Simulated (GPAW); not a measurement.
# Ballistic transport through BN in line between two Nb chains, from relaxation to T(E)

Aim: the conductance of BN in line between two Nb chains after relaxation, and whether geometry, basis or functional moves it most.

Program: GPAW 26.7.0. Level of theory: GPAW LCAO, PAW setups; relaxation of the junction within the symmetry of its start, lead ends held, in the first sound run; inputs show where later runs differ. Results are calculated unless marked as measured.

**1. The structure**

The cell holds 18 atoms: 16 Nb, 1 B and 1 N. Cell: a = 9.000 Å, b = 9.000 Å, c = 40.146 Å, α = 90.0°, β = 90.0°, γ = 90.0°. Regions: left lead, 8 atoms (8 Nb); channel, 2 atoms (1 B and 1 N); right lead, 8 atoms (8 Nb). Vacuum lies along a and b. The structure is stacked along c, and the current runs across the ab planes.

**2. Relaxing the atoms**

Transmission follows bond lengths closely, so the atoms between the held lead ends are relaxed first, within whatever symmetry the start has.

run.py reads:

```python
import json
from ase import Atoms
from ase.constraints import FixAtoms
from ase.optimize import BFGS
from gpaw import GPAW, FermiDirac

device = Atoms(
    ['Nb', 'Nb', 'Nb', 'Nb', 'Nb', 'Nb', 'Nb', 'Nb', 'B', 'N', 'Nb', 'Nb', 'Nb', 'Nb', 'Nb', 'Nb', 'Nb', 'Nb'],
    positions=[
        [4.50000, 4.50000, 1.17500],
        [4.50000, 4.50000, 3.52500],
        [4.50000, 4.50000, 5.87500],
        [4.50000, 4.50000, 8.22500],
        [4.50000, 4.50000, 10.57500],
        [4.50000, 4.50000, 12.92500],
        [4.50000, 4.50000, 15.27500],
        [4.50000, 4.50000, 17.62500],
        [4.50000, 4.50000, 19.53540],
        [4.50000, 4.50000, 20.81540],
        [4.50000, 4.50000, 22.52080],
        [4.50000, 4.50000, 24.87080],
        [4.50000, 4.50000, 27.22080],
        [4.50000, 4.50000, 29.57080],
        [4.50000, 4.50000, 31.92080],
        [4.50000, 4.50000, 34.27080],
        [4.50000, 4.50000, 36.62080],
        [4.50000, 4.50000, 38.97080]],
    cell=[[9.0, 0.0, 0.0], [0.0, 9.0, 0.0], [0.0, 0.0, 40.1458]],
    pbc=True)

device.set_constraint(FixAtoms([0, 1, 2, 3, 4, 5, 6, 11, 12, 13, 14, 15, 16, 17]))
device.calc = GPAW(mode='lcao', basis='dzp', xc='PBE', h=0.18,
                   kpts={'size': (1, 1, 2), 'gamma': True},
                   symmetry={'tolerance': 1e-3, 'extra_ids': [1, 1, 1, 1, 1, 1, 1, 0, 0, 0, 0, 1, 1, 1, 1, 1, 1, 1]},
                   occupations=FermiDirac(0.1), maxiter=250,
                   mixer=dict(beta=0.1, nmaxold=8, weight=100.0),
                   convergence=dict(density=0.0001), txt='relax.txt')
path = []
opt = BFGS(device, maxstep=0.15)
opt.attach(lambda: path.append((device.get_potential_energy(), device.positions.tolist(), device.get_forces().tolist())))
relaxed = bool(opt.run(fmax=0.05, steps=50))
json.dump(dict(relaxed=relaxed, path=path, positions=device.positions.tolist(), moments=device.get_magnetic_moments().tolist(),
               forces=device.get_forces(apply_constraint=False).tolist()), open('result.json', 'w'))
```

Run with:

```console
OMP_NUM_THREADS=1 OPENBLAS_NUM_THREADS=1 python run.py
```

Output:

```text
Step          Energy          fmax
BFGS:    0      -99.918333        8.163296
BFGS:    1     -101.041157        4.955719
BFGS:    2     -101.678346        2.896641
BFGS:    3     -101.746109        0.781361
BFGS:    4     -101.751987        0.302758
BFGS:    5     -101.753145        0.104792
BFGS:    6     -101.753397        0.075138
BFGS:    7     -101.753535        0.120304
BFGS:    8     -101.753743        0.099113
BFGS:    9     -101.753826        0.057561
BFGS:   10     -101.753673        0.090095
BFGS:   11     -101.753827        0.030510
```

The job ended after 40 min (1 thread of Arm Neoverse V1, shared host; peak memory 2.1 GiB).

The steps of the relaxation:

```csv
step,energy less that of the first step (eV),largest force (eV/Å)
1,0.0000,8.1633
2,-1.1375,4.9557
3,-1.8156,2.8966
4,-1.8847,0.7814
5,-1.8877,0.3028
6,-1.8892,0.1048
7,-1.8898,0.0751
8,-1.8903,0.1203
9,-1.8907,0.0991
10,-1.8904,0.0576
11,-1.8895,0.0901
12,-1.8902,0.0305
```

The atoms that moved most (Å):

```csv
atom,dx,dy,dz,length
Nb8,0.000,0.000,-0.254,0.254
Nb11,0.000,0.000,0.234,0.234
B9,0.000,0.000,-0.009,0.009
```

The relaxation lowered the energy of the cell by 1.89 eV (energies extrapolated to zero smearing; the optimiser's log prints free energies). The largest force left on a free atom is 0.031 eV/Å.

**3. GPAW, dzp**

Localised orbitals split the wire into layers that couple to their neighbours alone, which is what the Green's function method needs; double zeta with polarisation is the usual level for numbers.

This step: GPAW LCAO, PAW setups; Landauer transmission from Green's functions with principal layers (ASE), zero bias (GPAW 26.7.0).

run.py reads:

```python
import json
import numpy as np
from ase import Atoms
from ase.transport.calculators import TransportCalculator
from gpaw import GPAW, FermiDirac
from gpaw.lcao.tools import get_lcao_hamiltonian
from scipy.linalg import eigh

# The junction with lead layers at both ends, along the third cell vector
device = Atoms(
    ['Nb', 'Nb', 'Nb', 'Nb', 'Nb', 'Nb', 'Nb', 'Nb', 'B', 'N', 'Nb', 'Nb', 'Nb', 'Nb', 'Nb', 'Nb', 'Nb', 'Nb'],
    positions=[
        [4.50000, 4.50000, 1.17500],
        [4.50000, 4.50000, 3.52500],
        [4.50000, 4.50000, 5.87500],
        [4.50000, 4.50000, 8.22500],
        [4.50000, 4.50000, 10.57500],
        [4.50000, 4.50000, 12.92500],
        [4.50000, 4.50000, 15.27500],
        [4.50000, 4.50000, 17.37096],
        [4.50000, 4.50000, 19.52656],
        [4.50000, 4.50000, 20.81976],
        [4.50000, 4.50000, 22.75464],
        [4.50000, 4.50000, 24.87080],
        [4.50000, 4.50000, 27.22080],
        [4.50000, 4.50000, 29.57080],
        [4.50000, 4.50000, 31.92080],
        [4.50000, 4.50000, 34.27080],
        [4.50000, 4.50000, 36.62080],
        [4.50000, 4.50000, 38.97080]],
    cell=[[9.0, 0.0, 0.0], [0.0, 9.0, 0.0], [0.0, 0.0, 40.1458]],
    pbc=True)

# One principal layer of the lead: the first 5 atoms of the device
lead = Atoms(
    ['Nb', 'Nb', 'Nb', 'Nb', 'Nb'],
    positions=[
        [4.50000, 4.50000, 1.17500],
        [4.50000, 4.50000, 3.52500],
        [4.50000, 4.50000, 5.87500],
        [4.50000, 4.50000, 8.22500],
        [4.50000, 4.50000, 10.57500]],
    cell=[[9.0, 0.0, 0.0], [0.0, 9.0, 0.0], [0.0, 0.0, 11.75]],
    pbc=True)

settings = dict(mode='lcao', basis='dzp', xc='PBE', h=0.18,
                occupations=FermiDirac(0.1), maxiter=250,
                mixer=dict(beta=0.1, nmaxold=8, weight=100.0),
                convergence=dict(density=0.0001))
energies = np.arange(-2, 2 + 1e-9, 0.025)
eta = 0.0001
n1, n2 = 1, 1
# k and -k transmit alike, so half of the mesh across the current serves
mesh = [(i, j) for i in range(n1) for j in range(n2) if (i, j) <= (-i % n1, -j % n2)]
weights = np.array([1 if (i, j) == (-i % n1, -j % n2) else 2 for i, j in mesh]) / (n1 * n2)

# [... helper functions left out ...]
fermi_lead = ground_state(lead, (1, 1, 10), 'lead.txt')
fermi_device = ground_state(device, (1, 1, 2), 'device.txt')
# [... loop over the mesh left out, but for ...]
        # Shift the lead onto the potential of the device's first layer
        shift = ((H[:, 0, 0] - H0[:, 0, 0]) / S0[0, 0]).real.mean()
# [...]
kT = 8.617333e-5 * 300
bias = [0.1, 0.2, 0.5, 1.0, 1.5, 2.0]
# [... integrals and printing left out ...]
```

Output:

```text
basis functions: device 490, principal layer 145
Fermi level: lead -2.3978 eV, device -2.4912 eV; lead shifted by -0.0172 eV
largest coupling past the next layer 3.09e-07 eV, largest misfit of the first layer 0.096 eV
  E-E_F (eV)   T (one spin)  [channel counts left out]
    -2.000    8.2581e-01
    -1.975    8.0854e-01
    -1.950    7.9154e-01
    -1.925    7.7499e-01
    -1.900    7.5903e-01
    -1.875    7.4373e-01
    -1.850    7.2913e-01
    -1.825    7.1522e-01
    -1.800    7.0201e-01
    -1.775    6.8949e-01
    -1.750    6.7766e-01
    -1.725    6.6654e-01
    -1.700    6.5621e-01
    -1.675    6.4682e-01
    -1.650    6.3861e-01
    -1.625    6.3202e-01
[...]
1.825    3.8198e-02
     1.850    3.8658e-02
     1.875    3.9159e-02
     1.900    3.9687e-02
     1.925    4.0244e-02
     1.950    4.0832e-02
     1.975    4.1454e-02
     2.000    4.2111e-02
conductance at 300 K: 0.31485 G0 a cell; thermopower 2.802 uV/K
current from the zero-bias T(E) at 0.1 V: 2.4388 uA
current from the zero-bias T(E) at 0.2 V: 4.8736 uA
current from the zero-bias T(E) at 0.5 V: 12.115 uA
current from the zero-bias T(E) at 1.0 V: 23.797 uA
current from the zero-bias T(E) at 1.5 V: 35.099 uA
current from the zero-bias T(E) at 2.0 V: 46.985 uA
```

It took 9.3 min on 1 thread; peak memory 2.4 GiB.

This step gave:

* conductance: 0.3148 G₀
* thermopower: 2.802 μV/K
* largest coupling past the next principal layer: 3.09e-7 eV
* largest misfit of the first principal layer: 0.09610 eV
* shift that aligns the lead: -0.01721 eV
* basis functions of the junction: 490
* basis functions of a principal layer: 145
* transmission at the Fermi level (one spin): 0.3151

One spin. Transmission, zone mean against energy, zero at the Fermi level:

energy (eV), transmission, zone mean and a bar:
```
   -2.000      0.826 ##############################
   -1.900      0.759 ###########################
   -1.800      0.702 #########################
   -1.700      0.656 ########################
   -1.600      0.628 ######################
   -1.500      0.724 ##########################
   -1.475      0.760 ############################
   -1.400      0.542 ###################
   -1.300      0.428 ###############
   -1.200      0.370 #############
   -1.100      0.332 ###########
   -1.000      0.308 ##########
   -0.900      0.295 ##########
   -0.800      0.291 ##########
   -0.700      0.295 ##########
   -0.600      0.304 ##########
   -0.500      0.316 ###########
   -0.400      0.326 ###########
   -0.300      0.333 ###########
   -0.200      0.332 ###########
   -0.100      0.326 ###########
    0.000      0.315 ###########
    0.100      0.302 ##########
    0.200      0.290 ##########
    0.300      0.280 #########
    0.400      0.274 #########
    0.500      0.273 #########
    0.600      0.277 #########
    0.700      0.286 ##########
    0.800      0.301 ##########
    0.900      0.321 ###########
    1.000      0.345 ############
    1.100      0.372 #############
    1.200      0.401 ##############
    1.300      0.434 ###############
    1.400      0.482 #################
    1.500      0.570 ####################
    1.600      0.692 #########################
    1.700      0.036 
    1.800      0.038 
    1.900      0.040 
    2.000      0.042
```

Not self-consistent under bias; the bias window is split evenly. Current through one cell, from the zero-bias transmission against bias:

```csv
bias (V),"current through one cell, from the zero-bias transmission (μA)"
0.100,2.44
0.200,4.87
0.500,12.1
1.000,23.8
1.500,35.1
2.000,47.0
```

Table of transmission of the three most open eigenchannels by energy, zero at the Fermi level:

```csv
energy (eV),channel 1,channel 2,channel 3
-2.000,0.365,0.365,0.0958
-1.900,0.329,0.329,0.102
-1.800,0.296,0.296,0.110
-1.700,0.266,0.266,0.125
-1.600,0.237,0.237,0.154
-1.500,0.308,0.208,0.208
-1.400,0.181,0.181,0.180
-1.300,0.158,0.158,0.113
-1.200,0.140,0.140,0.0901
-1.100,0.127,0.127,0.0772
-1.000,0.120,0.120,0.0676
-0.900,0.117,0.117,0.0602
-0.800,0.118,0.118,0.0551
-0.700,0.122,0.122,0.0518
-0.600,0.127,0.127,0.0498
-0.500,0.134,0.134,0.0484
-0.400,0.139,0.139,0.0472
-0.300,0.143,0.143,0.0457
-0.200,0.144,0.144,0.0439
-0.100,0.142,0.142,0.0417
0.000,0.138,0.138,0.0395
0.100,0.132,0.132,0.0373
0.200,0.127,0.127,0.0354
0.300,0.123,0.123,0.0338
0.400,0.120,0.120,0.0325
0.500,0.120,0.120,0.0315
0.600,0.123,0.123,0.0308
0.700,0.128,0.128,0.0303
0.800,0.135,0.135,0.0300
0.900,0.145,0.145,0.0298
1.000,0.157,0.157,0.0299
1.100,0.170,0.170,0.0301
1.200,0.185,0.185,0.0305
1.300,0.201,0.201,0.0311
1.400,0.225,0.225,0.0317
1.500,0.268,0.268,0.0325
1.600,0.329,0.329,0.0334
1.700,0.0344,0.00169,8.5e-6
1.800,0.0357,0.00201,9.5e-6
1.900,0.0373,0.00240,1.6e-8
2.000,0.0392,0.00290,1.6e-8
```

Couplings past the next layer reach 3.1e-7 eV, small enough to drop; the matrix elements of the cell's first layer differ from the bulk lead's by up to 0.096 eV. That layer keeps its own values in the calculation, and only beyond it is the lead taken as perfect. The Fermi levels of lead and junction count from different zeros of potential, one for each periodic cell; with both set to zero, the small remaining shift is what aligns them. By hand: G = 0.3148 × 77.48 μS = 24.4 μS, a resistance of 41.0 kΩ; at 0.1 V a linear junction would pass 2.44 μA, and the integral over the bias window gives 2.44 μA. Mott's formula, S = -(π²/3)(k_B²T/e) d ln T/dE, has the prefactor 7.33 μV/K·eV at 300 K; T = 0.3181 at -0.025 eV and 0.3119 at 0.025 eV give a slope of -0.395 per eV and S = 2.89 μV/K, beside 2.80 μV/K from the thermal integral, which interpolates the same grid.

**4. GPAW, szp: basis = "szp(dzp)"**

The second zeta is dropped, the polarisation orbitals stay.

run.py, as its differences from that of step 3:

```diff
@@ -45,3 +45,3 @@
 
-settings = dict(mode='lcao', basis='dzp', xc='PBE', h=0.18,
+settings = dict(mode='lcao', basis='szp(dzp)', xc='PBE', h=0.18,
                 occupations=FermiDirac(0.1), maxiter=250,
```

Output:

```text
basis functions: device 274, principal layer 80
Fermi level: lead -2.5969 eV, device -2.7624 eV; lead shifted by -0.0153 eV
largest coupling past the next layer 3.02e-07 eV, largest misfit of the first layer 0.087 eV
  E-E_F (eV)   T (one spin)  [channel counts left out]
    -2.000    8.4440e-01
    -1.975    8.2762e-01
    -1.950    8.1028e-01
    -1.925    7.9279e-01
    -1.900    7.7547e-01
    -1.875    7.5857e-01
    -1.850    7.4223e-01
    -1.825    7.2655e-01
    -1.800    7.1154e-01
    -1.775    6.9719e-01
    -1.750    6.8347e-01
    -1.725    6.7031e-01
    -1.700    6.5766e-01
    -1.675    6.4545e-01
    -1.650    6.3366e-01
    -1.625    6.2227e-01
[...]
1.825    8.4364e-01
     1.850    8.2135e-01
     1.875    7.8957e-01
     1.900    8.9138e-01
     1.925    3.3536e-02
     1.950    3.3781e-02
     1.975    3.4041e-02
     2.000    3.4315e-02
conductance at 300 K: 0.30445 G0 a cell; thermopower 2.442 uV/K
current from the zero-bias T(E) at 0.1 V: 2.3586 uA
current from the zero-bias T(E) at 0.2 V: 4.7151 uA
current from the zero-bias T(E) at 0.5 V: 11.751 uA
current from the zero-bias T(E) at 1.0 V: 23.279 uA
current from the zero-bias T(E) at 1.5 V: 34.736 uA
current from the zero-bias T(E) at 2.0 V: 47.062 uA
```

Run time: 6.2 min. Hardware: 1 thread; peak memory 2.3 GiB.

Numbers from this step:

* conductance: 0.3045 G₀
* thermopower: 2.442 μV/K
* largest coupling past the next principal layer: 3.02e-7 eV
* largest misfit of the first principal layer: 0.08722 eV
* shift that aligns the lead: -0.01530 eV
* basis functions of the junction: 274
* basis functions of a principal layer: 80
* transmission at the Fermi level (one spin): 0.3046

One spin. Table of transmission, zone mean by energy, zero at the Fermi level:

energy (eV), transmission, zone mean and a bar:
```
   -2.000      0.844 ############################
   -1.800      0.712 ########################
   -1.600      0.611 ####################
   -1.400      0.555 ##################
   -1.200      0.457 ###############
   -1.000      0.345 ###########
   -0.800      0.310 ##########
   -0.600      0.310 ##########
   -0.400      0.320 ##########
   -0.200      0.321 ##########
    0.000      0.305 #########
    0.200      0.284 #########
    0.400      0.273 ########
    0.600      0.278 #########
    0.800      0.300 #########
    1.000      0.340 ###########
    1.200      0.397 #############
    1.400      0.476 ###############
    1.600      0.612 ####################
    1.800      0.843 ############################
    1.900      0.891 ##############################
    2.000      0.034
```

Not self-consistent under bias; the bias window is split evenly. The current through one cell, from the zero-bias transmission by bias:

```csv
bias (V),"current through one cell, from the zero-bias transmission (μA)"
0.100,2.36
0.200,4.72
0.500,11.8
1.000,23.3
1.500,34.7
2.000,47.1
```

Transmission of the three most open eigenchannels against energy, zero at the Fermi level:

```csv
energy (eV),channel 1,channel 2,channel 3
-2.000,0.371,0.371,0.102
-1.900,0.334,0.334,0.107
-1.800,0.299,0.299,0.113
-1.700,0.268,0.268,0.122
-1.600,0.239,0.239,0.133
-1.500,0.211,0.211,0.152
-1.400,0.187,0.184,0.184
-1.300,0.289,0.161,0.161
-1.200,0.172,0.143,0.143
-1.100,0.130,0.130,0.128
-1.000,0.122,0.122,0.0997
-0.900,0.119,0.119,0.0823
-0.800,0.119,0.119,0.0713
-0.700,0.122,0.122,0.0632
-0.600,0.126,0.126,0.0571
-0.500,0.131,0.131,0.0532
-0.400,0.135,0.135,0.0509
-0.300,0.137,0.137,0.0493
-0.200,0.136,0.136,0.0478
-0.100,0.134,0.134,0.0458
0.000,0.130,0.130,0.0434
0.100,0.126,0.126,0.0409
0.200,0.123,0.123,0.0381
0.300,0.120,0.120,0.0358
0.400,0.119,0.119,0.0338
0.500,0.120,0.120,0.0323
0.600,0.123,0.123,0.0312
0.700,0.128,0.128,0.0304
0.800,0.135,0.135,0.0298
0.900,0.144,0.144,0.0295
1.000,0.155,0.155,0.0293
1.100,0.169,0.169,0.0293
1.200,0.184,0.184,0.0293
1.300,0.201,0.201,0.0295
1.400,0.223,0.223,0.0298
1.500,0.251,0.251,0.0301
1.600,0.290,0.290,0.0305
1.700,0.349,0.349,0.0309
1.800,0.405,0.405,0.0315
1.900,0.429,0.429,0.0321
2.000,0.0329,0.00137,4.7e-9
```

The conductance, 0.304 G₀, lies 3.3 % below that of the dzp run.

**5. Minimal basis**

The minimal basis is the cheapest rung: no second zeta and no polarisation.

run.py, as its differences from that of step 4:

```diff
@@ -45,3 +45,3 @@
 
-settings = dict(mode='lcao', basis='szp(dzp)', xc='PBE', h=0.18,
+settings = dict(mode='lcao', basis='sz(dzp)', xc='PBE', h=0.18,
                 occupations=FermiDirac(0.1), maxiter=250,
```

Output:

```text
basis functions: device 216, principal layer 65
Fermi level: lead -2.6645 eV, device -2.8388 eV; lead shifted by -0.0166 eV
largest coupling past the next layer 2.94e-07 eV, largest misfit of the first layer 0.062 eV
  E-E_F (eV)   T (one spin)  [channel counts left out]
    -2.000    7.9424e-01
    -1.975    7.7472e-01
    -1.950    7.5544e-01
[...]
1.975    9.1028e-01
     2.000    8.8296e-01
conductance at 300 K: 0.30699 G0 a cell; thermopower 2.082 uV/K
current from the zero-bias T(E) at 0.1 V: 2.3781 uA
current from the zero-bias T(E) at 0.2 V: 4.7535 uA
current from the zero-bias T(E) at 0.5 V: 11.837 uA
current from the zero-bias T(E) at 1.0 V: 23.4 uA
current from the zero-bias T(E) at 1.5 V: 34.844 uA
current from the zero-bias T(E) at 2.0 V: 47.096 uA
```

Run time: 4.2 min. Hardware: 1 thread; peak memory 2.2 GiB.

Numbers from this step:

| Item | Value |
| --- | --- |
| conductance | 0.3070 G₀ |
| largest coupling past the next principal layer | 2.94e-7 eV |
| largest misfit of the first principal layer | 0.06178 eV |
| shift that aligns the lead | -0.01657 eV |
| basis functions of the junction | 216 |
| basis functions of a principal layer | 65 |
| transmission at the Fermi level (one spin) | 0.3072 |

The conductance, 0.307 G₀, lies 2.5 % below that of the dzp run.

**6. LDA in the dzp basis: xc = "LDA"**

Back in the dzp basis, the functional changes from PBE to LDA, to set the spread between functionals beside that between bases.

run.py, as its differences from that of step 5:

```diff
@@ -45,3 +45,3 @@
 
-settings = dict(mode='lcao', basis='sz(dzp)', xc='PBE', h=0.18,
+settings = dict(mode='lcao', basis='dzp', xc='LDA', h=0.18,
                 occupations=FermiDirac(0.1), maxiter=250,
```

Output:

```text
basis functions: device 490, principal layer 145
Fermi level: lead -2.6332 eV, device -2.7262 eV; lead shifted by -0.0140 eV
largest coupling past the next layer 1.94e-07 eV, largest misfit of the first layer 0.091 eV
  E-E_F (eV)   T (one spin)  [channel counts left out]
    -2.000    8.1482e-01
    -1.975    7.9742e-01
    -1.950    7.8025e-01
[...]
1.975    3.8214e-02
     2.000    3.8845e-02
conductance at 300 K: 0.33224 G0 a cell; thermopower 2.39 uV/K
current from the zero-bias T(E) at 0.1 V: 2.5728 uA
current from the zero-bias T(E) at 0.2 V: 5.1377 uA
current from the zero-bias T(E) at 0.5 V: 12.712 uA
current from the zero-bias T(E) at 1.0 V: 24.665 uA
current from the zero-bias T(E) at 1.5 V: 35.995 uA
current from the zero-bias T(E) at 2.0 V: 47.954 uA
```

Elapsed: 8.9 min, on 1 thread; peak memory 2.4 GiB.

This step gave:

```yaml
conductance: 0.3322 G₀
thermopower: 2.390 μV/K
largest_coupling_past_the_next_principal_layer: 1.94e-7 eV
largest_misfit_of_the_first_principal_layer: 0.09073 eV
shift_that_aligns_the_lead: -0.01398 eV
basis_functions_of_the_junction: 490
basis_functions_of_a_principal_layer: 145
transmission_at_the_fermi_level_one_spin: 0.3327
```

The conductance, 0.332 G₀, lies 5.5 % above that of the dzp run.

(Continued in part 2 of 2.)

[Logs are printed without paths, hosts, clocks, repeated set-up lines and the standing remarks that a program may print on its own settings, such as how far it seeks lower states.]

[Hosts, paths, dates, database ids (printed as entryN), source tags and the programs' standing remarks are cut or masked in the printed files.]
